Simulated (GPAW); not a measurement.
**Collinear magnetic orders of Co4 on Ru4 0001 with GPAW**

Does Co4 on Ru4 0001 prefer parallel or opposed moments, or none?

Method: PBE; plane waves with GPAW's PAW setups, scalar-relativistic, in GPAW 26.7.0.

### 1. Set-up

The cell holds 8 atoms: 4 Ru and 4 Co. Cell: a = 2.706 Å, b = 2.706 Å, c = 25.633 Å, α = 90.0°, β = 90.0°, γ = 120.0°. ideal sites on the substrate's mesh, layer spacings from atomic volumes, unrelaxed, 12 A of vacuum. Vacuum lies along c.

### 2. Run 1 (ferro ++++)

The parallel start comes first: it fits the smallest cell, keeps the most symmetry and shows whether parallel moments form.

The input, order1.py:

```python
import json
import numpy as np
from ase import Atoms
from ase.parallel import paropen, parprint
from gpaw import GPAW

atoms = Atoms(['Ru', 'Ru', 'Ru', 'Ru', 'Co', 'Co', 'Co', 'Co'],
    cell=[[2.706, 0.0, 0.0],
         [-1.353, 2.343465, 0.0],
         [0.0, 0.0, 25.6326]],
    scaled_positions=[[0.0, 0.0, 0.234077],
         [0.333333, 0.666667, 0.317745],
         [0.0, 0.0, 0.401413],
         [0.333333, 0.666667, 0.485081],
         [0.0, 0.0, 0.561059],
         [0.333333, 0.666667, 0.629347],
         [0.0, 0.0, 0.697635],
         [0.333333, 0.666667, 0.765923]],
    pbc=True,
    magmoms=[0.0, 0.0, 0.0, 0.0, 1.8, 1.8, 1.8, 1.8])
atoms.calc = GPAW(mode={'name': 'pw', 'ecut': 450},
    xc='PBE',
    kpts={'size': (18, 18, 1), 'gamma': True},
    occupations={'name': 'fermi-dirac', 'width': 0.05},
    convergence={'density': 1e-05, 'energy': 1e-05},
    maxiter=250,
    mixer={'name': 'pulay', 'beta': 0.03, 'nmaxold': 8, 'weight': 100},
    symmetry={'tolerance': 1e-4},
    txt='order1.txt')
e = atoms.get_potential_energy(force_consistent=True)
res = {'free_energy': e, 'energy_sigma0': atoms.get_potential_energy(), 'fermi_energy': atoms.calc.get_fermi_level()}
res['moments'] = atoms.get_magnetic_moments().tolist()
res['total'] = atoms.get_magnetic_moment()
parprint('site moments (muB):', np.round(res['moments'], 3))
parprint(f"total moment: {res['total']:.3f} muB")
parprint(f'free energy: {e:.6f} eV')
atoms.calc.write('order1.gpw')
with paropen('results.json', 'w') as f:
    json.dump(res, f)
```

Started as:

```
> OMP_NUM_THREADS=1 mpirun -n 4 gpaw python order1.py > order1.log
```

Numbers of over 12 decimals in the logs are rounded to 6 here.

Output:

```text
site moments (muB): [-0.01   0.017 -0.054 -0.029  1.349  1.628  1.73   1.832]
total moment: 6.272 muB
free energy: -67.231993 eV

--- order1.txt ---
Input parameters:
  mode=PW(ecut=450),
  convergence={'density': 1e-05, 'energy': 1e-05},
  kpts=MonkhorstPack(size=(18, 18, 1), gamma=True),
  maxiter=250,
  mixer=Pulay(name='pulay', nmaxold=8, beta=0.03, weight=100, sigma=0.015, g_ss=None),
  occupations=Occupations(name='fermi-dirac', width=0.05),
  symmetry=Symmetry(tolerance=0.0001),
  xc=XC(name='PBE')

Diagonalizing LCAO Hamiltonian
Converting LCAO to pw mode

        Co

       Co
        Co

       Co

        Ru

       Ru

        Ru

       Ru

Atoms  # Å, Bohr magnetons
|   | symbol |         x |        y |         z |    initial magnetic moments |
|---|--------|-----------|----------|-----------|-----------------------------|
| 0 |     Ru |  0.000000 | 0.000000 |  6.000002 | ( 0.0000,  0.0000,  0.0000) |
| 1 |     Ru | -0.000001 | 1.562311 |  8.144630 | ( 0.0000,  0.0000,  0.0000) |
| 2 |     Ru |  0.000000 | 0.000000 | 10.289259 | ( 0.0000,  0.0000,  0.0000) |
| 3 |     Ru | -0.000001 | 1.562311 | 12.433887 | ( 0.0000,  0.0000,  0.0000) |
| 4 |     Co |  0.000000 | 0.000000 | 14.381401 | ( 0.0000,  0.0000,  1.8000) |
| 5 |     Co | -0.000001 | 1.562311 | 16.131800 | ( 0.0000,  0.0000,  1.8000) |
| 6 |     Co |  0.000000 | 0.000000 | 17.882199 | ( 0.0000,  0.0000,  1.8000) |
| 7 |     Co | -0.000001 | 1.562311 | 19.632598 | ( 0.0000,  0.0000,  1.8000) |

Unit cell  # Å
| periodic |         x |        y |         z |   lengths |     angles |
|----------|-----------|----------|-----------|-----------|------------|
|      yes |  2.706000 | 0.000000 |  0.000000 |  2.706000 |  90.000000 |
|      yes | -1.353000 | 2.343465 |  0.000000 |  2.706000 |  90.000000 |
|      yes |  0.000000 | 0.000000 | 25.632600 | 25.632600 | 119.999997 |

Number of symmetries: 6

BZ-sampling:
  Number of BZ points: 324
  Number of IBZ points: 37

  Monkhorst-Pack size: [18, 18, 1]
  Monkhorst-Pack shift: [0.027778, 0.027778, 0.0]

K-points  # in reciprocal-cell coordinates
|     |                                coordinates |     weight |
|-----|--------------------------------------------|------------|
|   0 | ( -0.00000000,  -0.00000000,   0.00000000) | 0.00308642 |
|   1 | (  0.05555556,  -0.00000000,   0.00000000) | 0.01851852 |
|   2 | (  0.11111111,  -0.05555556,   0.00000000) | 0.01851852 |
|   3 | (  0.11111111,  -0.00000000,   0.00000000) | 0.01851852 |
|   4 | (  0.16666667,  -0.05555556,   0.00000000) | 0.03703704 |
|   5 | (  0.16666667,  -0.00000000,   0.00000000) | 0.01851852 |
|   6 | (  0.22222222,  -0.11111111,   0.00000000) | 0.01851852 |
|   7 | (  0.22222222,  -0.05555556,   0.00000000) | 0.03703704 |
|   8 | (  0.22222222,  -0.00000000,   0.00000000) | 0.01851852 |
|   9 | (  0.27777778,  -0.11111111,   0.00000000) | 0.03703704 |
| ... |                                            |            |
|  36 | (  0.50000000,   0.50000000,   0.00000000) | 0.00925926 |

Plane wave coefficients: 3569
Cutoff: 450.000000 eV

Spin-components: 2 (collinear spins)
Bands:           69
Projectors:      48
Spin-degeneracy: 1
Datatype:        complex128

Parallelization:
  kpt:    4
  domain: 1
  band:   1

Density:
  Valence electrons: 100.0
  Components: 2
  Grid points: [ 14  14 126]
  Charge: 0.0  # |e|

Potential:
  Grid points: [ 14  14 126]

species:
  Ru:
    name:    Ruthenium
    Z:       44.0
    valence: 16
    core:    28
    charge:  0.0  # [|e|]
    compensation charges:
      type: gauss
      rc: 0.39  # [Å]
      lmax: 2
    cutoffs:
      filter: 2.16  # [Å]
      core: 1.30  # [Å]
    projectors
    | kind |    occ | energy [eV] | rcut [Å] |
    |------|--------|-------------|----------|
    |   4s |  2.000 |     -76.316 |    1.281 |
    |   5s |  1.000 |      -4.236 |    1.281 |
    |   4p |  6.000 |     -46.423 |    1.286 |
    |   5p |  0.000 |      -0.913 |    1.286 |
    |   4d |  7.000 |      -5.203 |    1.254 |
    |    d |        |      22.008 |    1.254 |

    Using partial waves for Ru as LCAO basis

  Co:
    name:    Cobalt
    Z:       27.0
    valence: 9
    core:    18
    charge:  0.0  # [|e|]
    compensation charges:
      type: gauss
      rc: 0.32  # [Å]
      lmax: 2
    cutoffs:
      filter: 1.87  # [Å]
      core: 2.55  # [Å]
    projectors
    | kind |    occ | energy [eV] | rcut [Å] |
    |------|--------|-------------|----------|
    |   4s |  2.000 |      -5.469 |    1.005 |
    |   4p |  0.000 |      -1.277 |    1.058 |
    |   3d |  7.000 |      -8.205 |    1.005 |
    |    s |        |      21.742 |    1.005 |
    |    p |        |      25.934 |    1.058 |
    |    d |        |      19.007 |    1.005 |

    Using partial waves for Co as LCAO basis

Reference energy: -644591.339554  # eV

eigensolver:
  PPCG
  Converge bands: occupied
  niter=2

density mixing:
  Pulay-Mixer
  Linear mixing parameters: 0.03
  Old densities: 8
  Fourier metric: weight=100, sigma=0.015

occupation numbers:
  Fermi-Dirac:
    width: 0.0500  # eV

poisson solver:
  ecut: 3600.000000  # eV

xc functional:
  name: PBE with 2 nearest neighbor stencil

convergence criteria:
- Maximum integral of absolute [dens]ity change: 1e-05 electrons / valence electron
- Maximum [total energy] change in last 3 cyles: 1e-05 eV / valence electron
- Maximum integral of absolute [eigenst]ate change: 4e-08 eV^2 / valence electron
maximum number of iterations: 250

SCF iterations
|iter     |      energy | eigst |  dens |  magmom |
|---------|-------------|-------|-------|---------|
|iter:   1|       0s |  -84.901160 | +0.30 |       |  +7.2107|
|iter:   2|       6s | -341.018561 | +0.87 | -0.62 |  +7.0221|
|iter:   3|      11s |  -82.959049 | +0.26 | -0.28 |  +6.9810|
|iter:   4|      16s |  -70.554794 | -0.31 | -0.76 |  +6.9760|
|iter:   5|      22s |  -69.788197 | -1.79 | -1.07 |  +6.9780|
|iter:   6|      27s |  -69.290123 | -2.54 | -1.11 |  +6.9467|
|iter:   7|      33s |  -68.248065 | -1.99 | -1.15 |  +6.8539|
|iter:   8|      38s |  -67.586391 | -1.61 | -1.26 |  +6.6931|
|iter:   9|      44s |  -67.299073 | -2.03 | -1.35 |  +6.6344|
|iter:  10|      49s |  -67.193586 | -3.22 | -1.50 |  +6.6275|
[... 39 iterations left out ...]
|iter:  50|     245s |  -67.190124c| -8.42c| -4.59 |  +6.2740|
|iter:  51|     247s |  -67.190125c| -8.51c| -4.62 |  +6.2738|
|iter:  52|     250s |  -67.190124c| -8.31c| -4.62 |  +6.2737|
|iter:  53|     252s |  -67.190125c| -8.28c| -4.67 |  +6.2737|
|iter:  54|     255s |  -67.190125c| -8.68c| -4.69 |  +6.2737|
|iter:  55|     257s |  -67.190125c| -8.94c| -4.74 |  +6.2736|
|iter:  56|     260s |  -67.190125c| -8.01c| -4.78 |  +6.2730|
|iter:  57|     262s |  -67.190126c| -8.50c| -4.97 |  +6.2729|
|iter:  58|     265s |  -67.190126c| -8.60c| -4.98 |  +6.2726|
|iter:  59|     268s |  -67.190127c| -8.02c| -5.05c|  +6.2723|

Converged in 59 steps
Energy contributions relative to reference atoms: (reference = -644591.339554)

Energy contributions:
  Kinetic:          21.143969
  Coulomb:         -30.086892
  Zero:              0.239482
  External:          0.000000
  Xc:              -58.444820
  Entropy:          -0.083732
  Spinorbit:         0.000000
  ----------------------------
  Free energy:     -67.231993
  Extrapolated:    -67.190127

dipole moment: (-27.246954, -22.983628, 0.054110)  # |e|*Ang

Total magnetic moment: (0.000000, 0.000000, 6.272275)

Local magnetic moments
|        x |        y |         z |
|----------|----------|-----------|
| 0.000000 | 0.000000 | -0.009705 |  # Ru   0
| 0.000000 | 0.000000 |  0.017132 |  # Ru   1
| 0.000000 | 0.000000 | -0.053812 |  # Ru   2
| 0.000000 | 0.000000 | -0.029087 |  # Ru   3
| 0.000000 | 0.000000 |  1.349147 |  # Co   4
| 0.000000 | 0.000000 |  1.628026 |  # Co   5
| 0.000000 | 0.000000 |  1.729946 |  # Co   6
| 0.000000 | 0.000000 |  1.831543 |  # Co   7

Fermi level: 5.521
Eigenvalues  # (at kpt = [-0.000, -0.000, 0.000])
| band index |      eig [eV] | occ [0-1] |      eig [eV] | occ [0-1] |
|------------|---------------|-----------|---------------|-----------|
|          0 |       -67.657 |     1.000 |       -67.654 |     1.000 |
|        ... |               |           |               |           |
|         45 |         3.596 |     1.000 |         4.804 |     1.000 |
|         46 |         3.645 |     1.000 |         5.074 |     1.000 |
|         47 |         4.085 |     1.000 |         5.101 |     1.000 |
|         48 |         4.085 |     1.000 |         5.101 |     1.000 |
|         49 |         4.183 |     1.000 |         5.553 |     0.345 |
|         50 |         4.579 |     1.000 |         5.605 |     0.157 |
|         51 |         4.579 |     1.000 |         5.605 |     0.157 |
|         52 |         4.794 |     1.000 |         5.655 |     0.064 |
|         53 |         4.794 |     1.000 |         5.970 |     0.000 |
|         54 |         4.942 |     1.000 |         5.970 |     0.000 |
|         55 |         4.942 |     1.000 |         6.372 |     0.000 |
|         56 |         5.343 |     0.973 |         6.372 |     0.000 |
|         57 |         5.724 |     0.017 |         6.410 |     0.000 |
|         58 |         5.724 |     0.017 |         6.499 |     0.000 |
|         59 |         6.336 |     0.000 |         6.499 |     0.000 |
|         60 |         6.401 |     0.000 |         6.565 |     0.000 |
|        ... |               |           |               |           |
|         68 |        14.749 |     0.000 |        14.917 |     0.000 |

No gap
No difference between direct/indirect transitions
```

Wall time 4.7 min (4 MPI ranks of Intel Xeon Platinum 8375C at 2.90GHz (Ice Lake), shared host); peak memory 1.2 GiB; 19 min of CPU time.

Spin moment in the augmentation sphere by atom:

```
atom  spin moment in the augmentation sphere (μB)
 Ru1                                        -0.01
 Ru2                                         0.02
 Ru3                                        -0.05
 Ru4                                        -0.03
 Co5                                         1.35
 Co6                                         1.63
 Co7                                         1.73
 Co8                                         1.83
```

Numbers from this step:

```yaml
magnetization: 6.272 μB
final_state: ferromagnetic
```

After 59 cycles the largest moment stands at 1.83 μB.

### 3. Start 2: ferri +++-

Reversing part of the moments tests the sign of the couplings between them.

order2.py is the script of step 2 with these lines changed:

```diff
@@ -19,3 +19,3 @@
     pbc=True,
-    magmoms=[0.0, 0.0, 0.0, 0.0, 1.8, 1.8, 1.8, 1.8])
+    magmoms=[0.0, 0.0, 0.0, 0.0, 1.8, 1.8, 1.8, -1.8])
 atoms.calc = GPAW(mode={'name': 'pw', 'ecut': 450},
@@ -28,3 +28,3 @@
     symmetry={'tolerance': 1e-4},
-    txt='order1.txt')
+    txt='order2.txt')
 e = atoms.get_potential_energy(force_consistent=True)
@@ -36,3 +36,3 @@
 parprint(f'free energy: {e:.6f} eV')
-atoms.calc.write('order1.gpw')
+atoms.calc.write('order2.gpw')
 with paropen('results.json', 'w') as f:
```

Started as:

```
> OMP_NUM_THREADS=1 mpirun -n 4 gpaw python order2.py > order2.log
```

Output:

```text
gpaw.KohnShamConvergenceError

--- order2.txt ---
Input parameters:
  mode=PW(ecut=450),
  convergence={'density': 1e-05, 'energy': 1e-05},
  kpts=MonkhorstPack(size=(18, 18, 1), gamma=True),
  maxiter=250,
  mixer=Pulay(name='pulay', nmaxold=8, beta=0.03, weight=100, sigma=0.015, g_ss=None),
  occupations=Occupations(name='fermi-dirac', width=0.05),
  symmetry=Symmetry(tolerance=0.0001),
  xc=XC(name='PBE')

Diagonalizing LCAO Hamiltonian
Converting LCAO to pw mode

        Co

       Co
        Co

       Co

        Ru

       Ru

        Ru

       Ru

Atoms  # Å, Bohr magnetons
|   | symbol |         x |        y |         z |    initial magnetic moments |
|---|--------|-----------|----------|-----------|-----------------------------|
| 0 |     Ru |  0.000000 | 0.000000 |  6.000002 | ( 0.0000,  0.0000,  0.0000) |
| 1 |     Ru | -0.000001 | 1.562311 |  8.144630 | ( 0.0000,  0.0000,  0.0000) |
| 2 |     Ru |  0.000000 | 0.000000 | 10.289259 | ( 0.0000,  0.0000,  0.0000) |
| 3 |     Ru | -0.000001 | 1.562311 | 12.433887 | ( 0.0000,  0.0000,  0.0000) |
| 4 |     Co |  0.000000 | 0.000000 | 14.381401 | ( 0.0000,  0.0000,  1.8000) |
| 5 |     Co | -0.000001 | 1.562311 | 16.131800 | ( 0.0000,  0.0000,  1.8000) |
| 6 |     Co |  0.000000 | 0.000000 | 17.882199 | ( 0.0000,  0.0000,  1.8000) |
| 7 |     Co | -0.000001 | 1.562311 | 19.632598 | ( 0.0000,  0.0000, -1.8000) |

Number of symmetries: 6

BZ-sampling:
  Number of BZ points: 324
  Number of IBZ points: 37

  Monkhorst-Pack size: [18, 18, 1]
  Monkhorst-Pack shift: [0.027778, 0.027778, 0.0]

Plane wave coefficients: 3569
Cutoff: 450.000000 eV

Spin-components: 2 (collinear spins)
Bands:           67
Projectors:      48
Spin-degeneracy: 1
Datatype:        complex128

Parallelization:
  kpt:    4
  domain: 1
  band:   1

Density:
  Valence electrons: 100.0
  Components: 2
  Grid points: [ 14  14 126]
  Charge: 0.0  # |e|

Potential:
  Grid points: [ 14  14 126]

[... setups left out ...]
Reference energy: -644591.339554  # eV

convergence criteria:
- Maximum integral of absolute [dens]ity change: 1e-05 electrons / valence electron
- Maximum [total energy] change in last 3 cyles: 1e-05 eV / valence electron
- Maximum integral of absolute [eigenst]ate change: 4e-08 eV^2 / valence electron
maximum number of iterations: 250

SCF iterations
|iter     |      energy | eigst |  dens |  magmom |
|---------|-------------|-------|-------|---------|
|iter:   1|       0s |  -84.968847 | +0.31 |       |  +3.6054|
|iter:   2|       5s | -335.106812 | +0.93 | -0.62 |  +3.5137|
|iter:   3|      10s |  -86.796432 | +0.01 | -0.29 |  +3.4993|
|iter:   4|      15s |  -70.868886 | -0.91 | -0.77 |  +3.4985|
|iter:   5|      20s |  -69.929622 | -1.93 | -1.04 |  +3.4929|
|iter:   6|      25s |  -68.997159 | -2.31 | -1.10 |  +3.4459|
[...]
[... 230 iterations left out ...]
[...]
|iter: 247|    1260s |  -66.842955 | -3.57 | -2.85 |  +1.5667|
|iter: 248|    1265s |  -66.848093 | -3.57 | -2.77 |  +1.3680|
|iter: 249|    1270s |  -66.848403 | -5.29 | -2.83 |  +1.3531|
|iter: 250|    1275s |  -66.846067 | -4.15 | -2.82 |  +1.4715|
```

Run time: 22 min. Hardware: 4 MPI ranks; peak memory 1.2 GiB.

The run stopped without converging, so none of its numbers is a property of the system.

A smaller mixing step or another start is the usual next try.

### 4. Run 3 (no spin polarisation)

A run without seeds gives the energy of the state without moments.

nospin.py is the script of step 3 with these lines changed:

```diff
@@ -18,4 +18,3 @@
          [0.333333, 0.666667, 0.765923]],
-    pbc=True,
-    magmoms=[0.0, 0.0, 0.0, 0.0, 1.8, 1.8, 1.8, -1.8])
+    pbc=True)
 atoms.calc = GPAW(mode={'name': 'pw', 'ecut': 450},
@@ -28,11 +27,7 @@
     symmetry={'tolerance': 1e-4},
-    txt='order2.txt')
+    txt='nospin.txt')
 e = atoms.get_potential_energy(force_consistent=True)
 res = {'free_energy': e, 'energy_sigma0': atoms.get_potential_energy(), 'fermi_energy': atoms.calc.get_fermi_level()}
-res['moments'] = atoms.get_magnetic_moments().tolist()
-res['total'] = atoms.get_magnetic_moment()
-parprint('site moments (muB):', np.round(res['moments'], 3))
-parprint(f"total moment: {res['total']:.3f} muB")
 parprint(f'free energy: {e:.6f} eV')
-atoms.calc.write('order2.gpw')
+atoms.calc.write('nospin.gpw')
 with paropen('results.json', 'w') as f:
```

Started as:

```
> OMP_NUM_THREADS=1 mpirun -n 4 gpaw python nospin.py > nospin.log
```

Output:

```text
free energy: -66.299269 eV

--- nospin.txt ---
Input parameters:
  mode=PW(ecut=450),
  convergence={'density': 1e-05, 'energy': 1e-05},
  kpts=MonkhorstPack(size=(18, 18, 1), gamma=True),
  maxiter=250,
  mixer=Pulay(name='pulay', nmaxold=8, beta=0.03, weight=100, sigma=0.015, g_ss=None),
  occupations=Occupations(name='fermi-dirac', width=0.05),
  symmetry=Symmetry(tolerance=0.0001),
  xc=XC(name='PBE')

[...]
|        ... |               |           |
|         44 |         4.211 |     2.000 |
|         45 |         4.211 |     2.000 |
|         46 |         4.364 |     2.000 |
|         47 |         4.552 |     2.000 |
[...]
|         57 |         5.722 |     0.003 |
|         58 |         5.722 |     0.003 |
|         59 |         6.284 |     0.000 |
|        ... |               |           |
|         63 |         6.506 |     0.000 |

No gap
No difference between direct/indirect transitions

[key lines of the parts left out:]
Free energy:     -66.299269
Converged in 45 steps
dipole moment: (-27.226628, -23.008314, 0.007714)  # |e|*Ang
Fermi level: 5.392
```

Wall time 1.8 min (4 MPI ranks); peak memory 1 GiB.

This step gave:

```
final state : non-magnetic (no spin polarisation)
```

It lies 233 meV a seeded atom over the first start.

### 5. Ranking

These are free energies at a smearing of 0.05 eV, so its entropy term is in the differences. They are divided by the number of seeded atoms, so that cells of unlike size compare.

Orders:

```
               start    final state  typed order kept  energy over the lowest (meV a seeded atom)  largest site moment (μB)  net moment (μB a primitive cell)  mesh matched  CPU time (s)
          ferro ++++  ferromagnetic               yes                                           0                     1.832                             6.272           yes          1126
no spin polarisation   non-magnetic                 -                                       233.2                         0                                 0           yes         431.9
```

### 6. Summary of results

- lower run: with moments
- largest site moment: 1.83 μB
- next state: non-magnetic, 233 meV a seeded atom higher
- energy gained by spin polarisation: 233 meV a seeded atom

**Reading.** No opposed order could be compared. The parallel start holds moments up to 1.83 μB. 1 start gave no converged result and is missing from the ranking; where cut off, the energy had nearly settled, +86.0 meV a seeded atom from the lowest. No antiferromagnetic order was obtained, so the session says nothing on how the moments order.

[Logs and program files are shortened in this print: banners, set-up blocks, solver, clock and traceback lines can be left out without a mark of their own.]

[Logs are printed without paths, hosts, clocks, repeated set-up lines and the standing remarks that a program may print on its own settings, such as how far it seeks lower states.]

[Hosts, paths, dates, database ids (printed as entryN), source tags and the programs' standing remarks are cut or masked in the printed files.]

[Where a cell is said to come from a database of computed structures, the database is the Materials Project.]
